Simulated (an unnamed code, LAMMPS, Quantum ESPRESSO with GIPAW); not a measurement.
# Si14H2O29: from melt to NMR spectrum, part 3 of 3

LAMMPS, the unnamed code and Quantum ESPRESSO with GIPAW; PBE.

So far. Step 1 (Melt and quench): After the quench: 2 Li replaced by H on a nearby anion, under-bonded ones first and one H each. Step 3 (Field gradients): Electrostatic potential energy in the ab plane at fractional z = 0.882, with atoms of Si and H and O within 0.2 Å of it. With pseudopotentials it is smooth inside the atoms' cores, unlike the true potential.

### 5. GIPAW: job nmr

Level of this step: DFT, PBE, plane-wave PAW (pslibrary 1.0.0 recipes), scalar-relativistic, GIPAW shieldings (Quantum ESPRESSO with GIPAW).

Linear response to a magnetic field of long wavelength gives the induced current, and from it the shielding tensor of every atom at once.

nmr.in

```
&inputgipaw
  job = 'nmr'
  prefix = 'x'
  tmp_dir = './tmp/'
  restart_mode = 'from_scratch'
  verbosity = 'low'
  q_gipaw = 0.01
  spline_ps = .true.
  conv_threshold = 1.0d-12
  use_nmr_macroscopic_shape = .false.
  pawproj(1) = .true.
  pawproj(2) = .true.
  pawproj(3) = .true.
/
```

The run is started by

```console
> mpirun -np 4 gipaw.x -in nmr.in > nmr.out
```

The program printed:

```text
[banner, memory and clock lines left out]
[a note of our patched build left out]

     Parallelizing q-star over 1 images

     IMPORTANT: XC functional enforced from input :
     Exchange-correlation= PBE
                           (   1   4   3   4   0   0   0)
     Any further DFT definition will be discarded
     Please, verify this is what you really want

     Check: negative core charge=   -0.000003
[...]
projs nearly linearly dependent: l=0  n1,n2= 1, 2  s=  0.99968852
[...]
alpha_pv=     38.8749 eV

     spline_ps is .false., expect some extrapolation errors

     q-space interpolation up to    60.00 Rydberg

     GIPAW job: nmr
     NMR macroscopic correction: no
[...]
Computing the magnetic susceptibility     isolve=0    ethr=  0.1000E-11
     Starting from scratch
     k-point #    1 of     1      pool #  1

     End of magnetic susceptibility calculation

     f-sum rule (1st term):
          -218.5850          0.0781          0.0627
             0.0758       -218.5729          0.1049
             0.0663          0.1062       -218.5749

     f-sum rule (2nd term):
            -5.0221         -0.0104         -0.0164
            -0.0095         -4.9874          0.0147
            -0.0167          0.0150         -4.9963

     f-sum rule (should be  -223.5756):
          -223.6071          0.0678          0.0462
             0.0663       -223.5604          0.1195
             0.0496          0.1212       -223.5711

[... susceptibilities left out ...]
     Contributions to the NMR chemical shifts: -------------------------------

     Macroscopic shape contribution in ppm:                    0.00
             0.0000          0.0000          0.0000
             0.0000          0.0000          0.0000
             0.0000          0.0000          0.0000

     Core contribution in ppm:

     Atom  1  Si  pos: (  0.208948  0.094509  0.512889)  core sigma:         837.79
     Atom  2  Si  pos: (  0.339335  0.387828  0.697854)  core sigma:         837.79
     Atom  3  Si  pos: (  0.204548  0.339188  0.021366)  core sigma:         837.79
     Atom  4  Si  pos: (  0.258485  0.042323  0.156742)  core sigma:         837.79
     Atom  5  Si  pos: (  0.838272  0.102551  0.536696)  core sigma:         837.79
[...]
Atom 14  Si  pos: (  0.620178  0.503915  0.832396)  core sigma:         837.79
     Atom 15  H   pos: (  0.179320  0.606938  0.860452)  core sigma:           0.00
     Atom 16  H   pos: (  0.719475  0.596051  0.617015)  core sigma:           0.00
     Atom 17  O   pos: (  0.515768  0.366989  0.755074)  core sigma:         271.07
     Atom 18  O   pos: (  0.249718  0.458171  0.158607)  core sigma:         271.07
     Atom 19  O   pos: (  0.020818  0.304467  1.032202)  core sigma:         271.07
     Atom 20  O   pos: (  0.305551  0.185134  0.044622)  core sigma:         271.07
     Atom 21  O   pos: (  0.580048  0.871589  0.906969)  core sigma:         271.07
[...]
Atom 45  O   pos: (  0.501905  0.725854  0.432217)  core sigma:         271.07

     Bare contribution in ppm:

     Atom  1  Si  pos: (  0.208948  0.094509  0.512889)  bare sigma:         -25.52
[...]
Atom  2  Si  pos: (  0.339335  0.387828  0.697854)  bare sigma:         -25.90
[...]
Atom  3  Si  pos: (  0.204548  0.339188  0.021366)  bare sigma:         -26.52
[...]
Atom  4  Si  pos: (  0.258485  0.042323  0.156742)  bare sigma:         -26.24
[...]
Atom  5  Si  pos: (  0.838272  0.102551  0.536696)  bare sigma:         -25.27
[...]
Atom 14  Si  pos: (  0.620178  0.503915  0.832396)  bare sigma:         -27.10
[...]
Atom 15  H   pos: (  0.179320  0.606938  0.860452)  bare sigma:          16.55
[...]
Atom 16  H   pos: (  0.719475  0.596051  0.617015)  bare sigma:          16.44
[...]
Atom 21  O   pos: (  0.580048  0.871589  0.906969)  Total sigma:         198.14
[...]
O      21    anisotropy:     56.65    eta:    0.2246
[...]
Atom 22  O   pos: (  0.771547  0.377958  0.196932)  Total sigma:         206.89
[...]
O      22    anisotropy:     69.24    eta:    0.1023
[...]
Atom 23  O   pos: (  0.874006  0.798598  0.914902)  Total sigma:         203.28
[...]
O      23    anisotropy:     71.86    eta:    0.2498
[...]
Atom 24  O   pos: (  0.665994  0.633645  0.708124)  Total sigma:         219.00
[...]
O      24    anisotropy:     57.22    eta:    0.2479
[...]
Atom 25  O   pos: (  0.283057  0.859555  0.586924)  Total sigma:         201.55
[...]
O      25    anisotropy:     62.53    eta:    0.4156
[...]
Atom 26  O   pos: (  0.088720  0.911975  0.106661)  Total sigma:         199.23
[...]
O      26    anisotropy:     59.64    eta:    0.2837
[...]
Atom 27  O   pos: (  0.664798  0.749012  0.179742)  Total sigma:         201.00
[...]
O      27    anisotropy:     61.83    eta:    0.3612
[...]
Atom 28  O   pos: (  0.281860  0.244291  0.596744)  Total sigma:         227.61
[...]
O      28    anisotropy:     99.60    eta:    0.0495
[...]
Atom 29  O   pos: (  0.259374  0.102525  0.333107)  Total sigma:         207.82
[...]
O      29    anisotropy:     85.33    eta:    0.2166
[...]
Atom 30  O   pos: (  0.770014  0.147209  1.007031)  Total sigma:         204.74
[...]
O      30    anisotropy:     75.60    eta:    0.1253
[...]
Atom 31  O   pos: (  0.777771  0.429783  0.897728)  Total sigma:         206.74
[...]
O      31    anisotropy:     81.83    eta:    0.0663
[...]
Atom 32  O   pos: (  0.022441  0.432501  0.367213)  Total sigma:         194.99
[...]
O      32    anisotropy:     61.46    eta:    0.4334
[...]
Atom 33  O   pos: (  0.762023  0.579947  0.421040)  Total sigma:         197.73
[...]
O      33    anisotropy:     75.68    eta:    0.4043
[...]
Atom 34  O   pos: (  0.379031  0.821361  0.125580)  Total sigma:         200.78
[...]
O      34    anisotropy:     71.47    eta:    0.2256
[...]
Atom 35  O   pos: (  0.789284  0.275904  0.481125)  Total sigma:         211.68
[...]
O      35    anisotropy:     82.85    eta:    0.2005
[...]
Atom 36  O   pos: (  1.000803  0.633673  0.139293)  Total sigma:         184.45
[...]
O      36    anisotropy:     54.79    eta:    0.4112
[...]
Atom 37  O   pos: (  0.024003  0.089777  0.532157)  Total sigma:         217.12
[...]
O      37    anisotropy:    100.88    eta:    0.0951
[...]
Atom 38  O   pos: (  0.207053  0.675654  0.364688)  Total sigma:         199.87
[...]
O      38    anisotropy:     66.91    eta:    0.2420
[...]
Atom 39  O   pos: (  0.322710  0.550298  0.609051)  Total sigma:         213.82
[...]
O      39    anisotropy:     92.16    eta:    0.0845
[...]
Atom 40  O   pos: (  0.517829  0.584680  0.967794)  Total sigma:         203.29
[...]
O      40    anisotropy:     52.00    eta:    0.3953
[...]
Atom 41  O   pos: (  0.162086  0.713900  0.887562)  Total sigma:         226.42
[...]
O      41    anisotropy:     64.40    eta:    0.3849
[...]
Atom 42  O   pos: (  0.230350  0.406607  0.849843)  Total sigma:         200.00
[...]
O      42    anisotropy:     71.93    eta:    0.3306
[...]
Atom 43  O   pos: (  0.766463  0.888034  0.426875)  Total sigma:         222.64
[...]
O      43    anisotropy:     97.13    eta:    0.0407
[...]
Atom 44  O   pos: (  0.774655  0.081497  0.709446)  Total sigma:         220.28
[...]
O      44    anisotropy:     96.87    eta:    0.0270
[...]
Atom 45  O   pos: (  0.501905  0.725854  0.432217)  Total sigma:         204.61
[...]
O      45    anisotropy:     87.90    eta:    0.2112
[...]
```

This build of gipaw.x prints that it isn't audited and that its numbers are no references by themselves.

The f-sum rule, a check on cutoff and mesh, is missed by at most 0.031 electrons on its diagonal, or 7.0e-4 an atom. Its off-diagonal terms don't vanish on a single k-point.

### 6. NMR parameters atom by atom

A spectrum shows classes of sites and no single atoms, so each atom is labelled by its neighbours.

Reference lines, from the same functional and files: 29Si: δ = (307.6 − σ) / 1.246, zero at TMS, fitted to 11 measured sites in Al2Si2O5(OH)4, Al2SiO5, BaSiO3, Li2Si2O5, LiAlSi2O6, Mg3Si4O10(OH)2, Na2Si2O5, SiO2 and SrLi2SiO4 and others, with a scatter of 1.4 ppm (standard error over the points kept); 17O: δ = (263.5 − σ) / 1.182, zero at liquid water, fitted to 7 measured sites in Al2O3, Li2SO4·H2O, MgO, Na2Si2O5 and SiO2, with a scatter of 5.0 ppm (standard error over the points kept). Those crystals were relaxed in atoms and cell by the unnamed code on the PAW set used for this model (soft_1). The σ that goes into the lines is σ_iso plus the shape term of a spherical sample, 7.3 ppm here. No line is used for 1H: its fit to 5 measured sites scatters by 1.0 ppm, over our bar. The silicon line rests on four-coordinate oxides alone. Of the shifts, some of 29Si (fitted from -108.5 to -68 ppm) lie beyond the fitted range, where the error can exceed the scatter.

The shieldings hold no macroscopic shape term. Neighbours count within bond cut-offs, each next neighbour once, also across a shared edge; Qn counts bridges to any network cation, and angles are those at anions between two network cations; modifiers count anions within a fixed reach (Li 2.6, Na and Ca 3.0, Sr 3.2, Ba 3.4, K 3.45 Å to O), and bonds to H stay out of an anion's mean; (×n) marks like atoms. Qn is a tetrahedron with n bridging anions; a number in brackets is a coordination number. C_Q is for 2H and 17O.

```
atom      surroundings               further  mean bond (Å)  bridge angle (°)  σ_iso (ppm)  span (ppm)  δ_iso (ppm)  C_Q (MHz)   η_Q
 Si1                Q4             next 4 Si          1.631               157        443.3        16.1       -114.8          -     -
 Si2                Q4             next 4 Si          1.628               152        438.7        34.9       -111.1          -     -
 Si3                Q4             next 4 Si          1.626               139        424.0        37.6        -99.3          -     -
 Si4                Q4             next 4 Si          1.628               139        428.6         8.5       -103.0          -     -
 Si5                Q4             next 4 Si          1.632               161        448.0        10.0       -118.6          -     -
 Si6                Q4             next 4 Si          1.632               131        415.6        14.0        -92.6          -     -
 Si7                Q4             next 4 Si          1.631               135        424.2        21.7        -99.5          -     -
 Si8                Q4             next 4 Si          1.615               147        435.2        16.7       -108.3          -     -
 Si9                Q3             next 3 Si          1.628               134        414.8        38.7        -91.9          -     -
Si10                Q4             next 4 Si          1.632               156        442.8        22.4       -114.4          -     -
Si11                Q4             next 4 Si          1.633               138        427.0        24.0       -101.7          -     -
Si12                Q4             next 4 Si          1.626               155        441.7        31.1       -113.5          -     -
Si13                Q4             next 4 Si          1.621               143        431.9        27.5       -105.7          -     -
Si14                Q3             next 3 Si          1.634               132        411.3        32.2        -89.1          -     -
 H15        H of Si-OH  next anion at 1.81 Å          0.976                 -        17.56        28.5            -      0.266  0.07
 H16        H of Si-OH  next anion at 1.76 Å          0.980                 -        17.45        30.9            -      0.254  0.09
 O17  bridging Si-O-Si                     -          1.640               125        197.5           -         49.6      -5.41  0.43
 O18  bridging Si-O-Si                     -          1.635               123        190.9           -         55.2      -5.20  0.41
 O19  bridging Si-O-Si                     -          1.616               167        201.3           -         46.4      -6.60  0.05
 O20  bridging Si-O-Si                     -          1.631               125        201.0           -         46.7      -5.27  0.58
 O21  bridging Si-O-Si                     -          1.626               125        198.1           -         49.1      -5.44  0.67
 O22  bridging Si-O-Si                     -          1.620               138        206.9           -         41.7      -5.75  0.39
 O23  bridging Si-O-Si                     -          1.619               143        203.3           -         44.8      -6.07  0.24
 O24             Si-OH                     -          1.620                 -        219.0           -         31.5      -7.36  0.71
 O25  bridging Si-O-Si                     -          1.633               128        201.6           -         46.2      -5.98  0.41
 O26  bridging Si-O-Si                     -          1.629               129        199.2           -         48.2      -5.40  0.42
 O27  bridging Si-O-Si                     -          1.631               139        201.0           -         46.7      -6.20  0.19
 O28  bridging Si-O-Si                     -          1.622               173        227.6           -         24.2      -7.12  0.02
 O29  bridging Si-O-Si                     -          1.631               154        207.8           -         40.9      -6.60  0.05
 O30  bridging Si-O-Si                     -          1.611               143        204.7           -         43.5      -5.61  0.28
 O31  bridging Si-O-Si                     -          1.622               140        206.7           -         41.8      -5.69  0.32
 O32  bridging Si-O-Si                     -          1.640               127        195.0           -         51.8      -5.44  0.42
 O33  bridging Si-O-Si                     -          1.654               146        197.7           -         49.5      -6.44  0.35
 O34  bridging Si-O-Si                     -          1.621               148        200.8           -         46.9      -6.60  0.17
 O35  bridging Si-O-Si                     -          1.639               143        211.7           -         37.7      -6.59  0.19
 O36  bridging Si-O-Si                     -          1.642               129        184.4           -         60.7      -5.46  0.42
 O37  bridging Si-O-Si                     -          1.625               174        217.1           -         33.0      -7.07  0.08
 O38  bridging Si-O-Si                     -          1.625               145        199.9           -         47.7      -6.11  0.28
 O39  bridging Si-O-Si                     -          1.622               169        213.8           -         35.8      -6.92  0.09
 O40  bridging Si-O-Si                     -          1.639               130        203.3           -         44.8      -5.83  0.38
 O41             Si-OH                     -          1.618                 -        226.4           -         25.2      -7.63  0.63
 O42  bridging Si-O-Si                     -          1.637               142        200.0           -         47.5      -5.82  0.43
 O43  bridging Si-O-Si                     -          1.632               165        222.6           -         28.4      -7.17  0.04
 O44  bridging Si-O-Si                     -          1.619               161        220.3           -         30.4      -6.83  0.05
 O45  bridging Si-O-Si                     -          1.616               176        204.6           -         43.6      -7.03  0.06
```

Gathered by surroundings (P_Q = |C_Q| (1 + η²/3)^½):

```csv
nucleus,surroundings,atoms,scale,mean (ppm),range (ppm),mean P_Q (MHz)
29Si,Q3,2,δ_iso,-90.5,-91.9 to -89.1,-
29Si,Q4,12,δ_iso,-106.9,-118.6 to -92.6,-
1H,H of Si-OH,2,σ_iso,17.51,17.45 to 17.56,-
17O,bridging Si-O-Si,27,δ_iso,43.8,24.2 to 60.7,6.23
17O,Si-OH,2,δ_iso,28.3,25.2 to 31.5,8.04
```

Simulated spectrum: 29Si MAS at 25 kHz, 9.4 T (79.6 MHz), lines broadened by 4 ppm; rigid lattice, with dipolar and J couplings left out.

```json
{"δ (ppm)": "-71.9", "intensity": "0.00"}
{"δ (ppm)": "-73.8", "intensity": "0.00"}
{"δ (ppm)": "-75.6", "intensity": "0.00"}
{"δ (ppm)": "-77.4", "intensity": "0.00"}
{"δ (ppm)": "-79.2", "intensity": "0.01"}
{"δ (ppm)": "-81.1", "intensity": "0.01"}
{"δ (ppm)": "-82.9", "intensity": "0.02"}
{"δ (ppm)": "-84.7", "intensity": "0.03"}
{"δ (ppm)": "-86.6", "intensity": "0.13"}
{"δ (ppm)": "-88.4", "intensity": "0.36"}
{"δ (ppm)": "-90.2", "intensity": "0.57"}
{"δ (ppm)": "-91.9", "intensity": "0.71"}
{"δ (ppm)": "-92.0", "intensity": "0.71"}
{"δ (ppm)": "-93.9", "intensity": "0.44"}
{"δ (ppm)": "-95.7", "intensity": "0.20"}
{"δ (ppm)": "-97.5", "intensity": "0.41"}
{"δ (ppm)": "-99.3", "intensity": "0.82"}
{"δ (ppm)": "-100.6", "intensity": "0.89"}
{"δ (ppm)": "-101.2", "intensity": "0.88"}
{"δ (ppm)": "-103.0", "intensity": "0.75"}
{"δ (ppm)": "-104.8", "intensity": "0.60"}
{"δ (ppm)": "-106.7", "intensity": "0.56"}
{"δ (ppm)": "-108.5", "intensity": "0.55"}
{"δ (ppm)": "-110.3", "intensity": "0.58"}
{"δ (ppm)": "-112.1", "intensity": "0.77"}
{"δ (ppm)": "-114.0", "intensity": "1.00"}
{"δ (ppm)": "-115.8", "intensity": "0.72"}
{"δ (ppm)": "-117.6", "intensity": "0.45"}
{"δ (ppm)": "-119.4", "intensity": "0.32"}
{"δ (ppm)": "-121.3", "intensity": "0.12"}
{"δ (ppm)": "-123.1", "intensity": "0.03"}
{"δ (ppm)": "-124.9", "intensity": "0.02"}
{"δ (ppm)": "-126.8", "intensity": "0.01"}
{"δ (ppm)": "-128.6", "intensity": "0.01"}
{"δ (ppm)": "-130.4", "intensity": "0.01"}
{"δ (ppm)": "-132.2", "intensity": "0.00"}
{"δ (ppm)": "-134.1", "intensity": "0.00"}
{"δ (ppm)": "-135.7", "intensity": "0.00"}
```

Well-separated maxima, weaker and overlapping ones left out (ppm: height): -91.9: 0.71, -100.6: 0.89, -114.0: 1.00.

Simulated spectrum: 17O fast MAS, 9.4 T (54.3 MHz), central transition to second order, lines broadened by 12 ppm; rigid lattice, with dipolar and J couplings and satellite transitions left out.

(δ (ppm), intensity): (115, 0.00), (102, 0.00), (88, 0.00), (75, 0.00), (62, 0.01), (48, 0.07), (35, 0.27), (21, 0.54), (8, 0.87), (-5, 1.00), (-6, 1.00), (-19, 0.91), (-32, 0.84), (-45, 0.74), (-59, 0.67), (-72, 0.54), (-86, 0.47), (-99, 0.35), (-112, 0.30), (-126, 0.22), (-139, 0.13), (-153, 0.07), (-166, 0.05), (-179, 0.04), (-193, 0.03), (-206, 0.03), (-220, 0.02), (-233, 0.01), (-246, 0.01), (-260, 0.00), (-273, 0.00), (-287, 0.00), (-300, 0.00), (-313, 0.00), (-327, 0.00), (-340, 0.00), (-352, 0.00)

Well-separated maxima, weaker and overlapping ones left out (ppm: height): -6: 1.00.

### 7. What came out

* non-bridging anions (with OH) per network cation: 0.14
* 29Si in Q3: 2 atoms, mean δ_iso -90.5 ppm
* 29Si in Q4: 12 atoms, mean δ_iso -106.9 ppm
* 1H, H of Si-OH: 2 atoms, mean σ_iso 17.51 ppm
* 17O, bridging Si-O-Si: 27 atoms, mean δ_iso 43.8 ppm, mean P_Q 6.23 MHz
* 17O, Si-OH: 2 atoms, mean δ_iso 28.3 ppm, mean P_Q 8.04 MHz

The 45 atoms fall into 5 classes of surroundings; 29Si covers δ_iso -118.6 to -89.1 ppm over Q3 and Q4. The mean 29Si shift falls with the number of bridging anions, by 16 ppm per bridge from Q3 to Q4, the order on which Qn assignments rest, though with so few atoms angles weigh in as well. Over the 12 sites of class Q4, δ_iso falls with the mean bridging angle, by 0.79 ppm for each degree (correlation -0.99). The cell shrank by 1.1 % in volume. The shares of structural units belong to this one small cell, cooled at 100 K/ps, and are not those of a real glass. The protons were placed by hand on the quenched network, which was not melted with them. In tests on four oxide crystals this set-up gave field gradients 4 to 9 % above those of a second PAW code at oxygen, and 6 % below at Al in corundum. Shieldings of H without the shape term lie 7.3 ppm below those of a spherical sample. Hydrogen's values are less sure: it is a fixed classical nucleus here, and the bulk susceptibility matters on its narrow scale. The response used a single k-point, (¼, ¼, ¼). In tests on three oxide cells of about 25 atoms that left errors of 1 to 3.5 ppm on Si and Al, under 1 ppm on B, Li and H and 5 to 12 ppm on O (r.m.s., against a shifted 2×2×2 mesh); other nuclei were not tested. Spans missed by up to 10 ppm on Si and Al and by tens of ppm on O, so none are given for anions.

[Banner, clock, file and message-heading lines were taken out of the pw.x and gipaw.x logs.]

[Logs are printed without paths, hosts, clocks, repeated set-up lines and the standing remarks that a program may print on its own settings, such as how far it seeks lower states.]

[Hosts, paths, dates, database ids (printed as entryN), source tags and the programs' standing remarks are cut or masked in the printed files.]

[Where a shifted k mesh is named, it is that of the shielding runs; field gradients and relaxations by the unnamed code can have run on the unshifted mesh.]

[This study's Quantum ESPRESSO runs used a patched development version (8.0dev).]
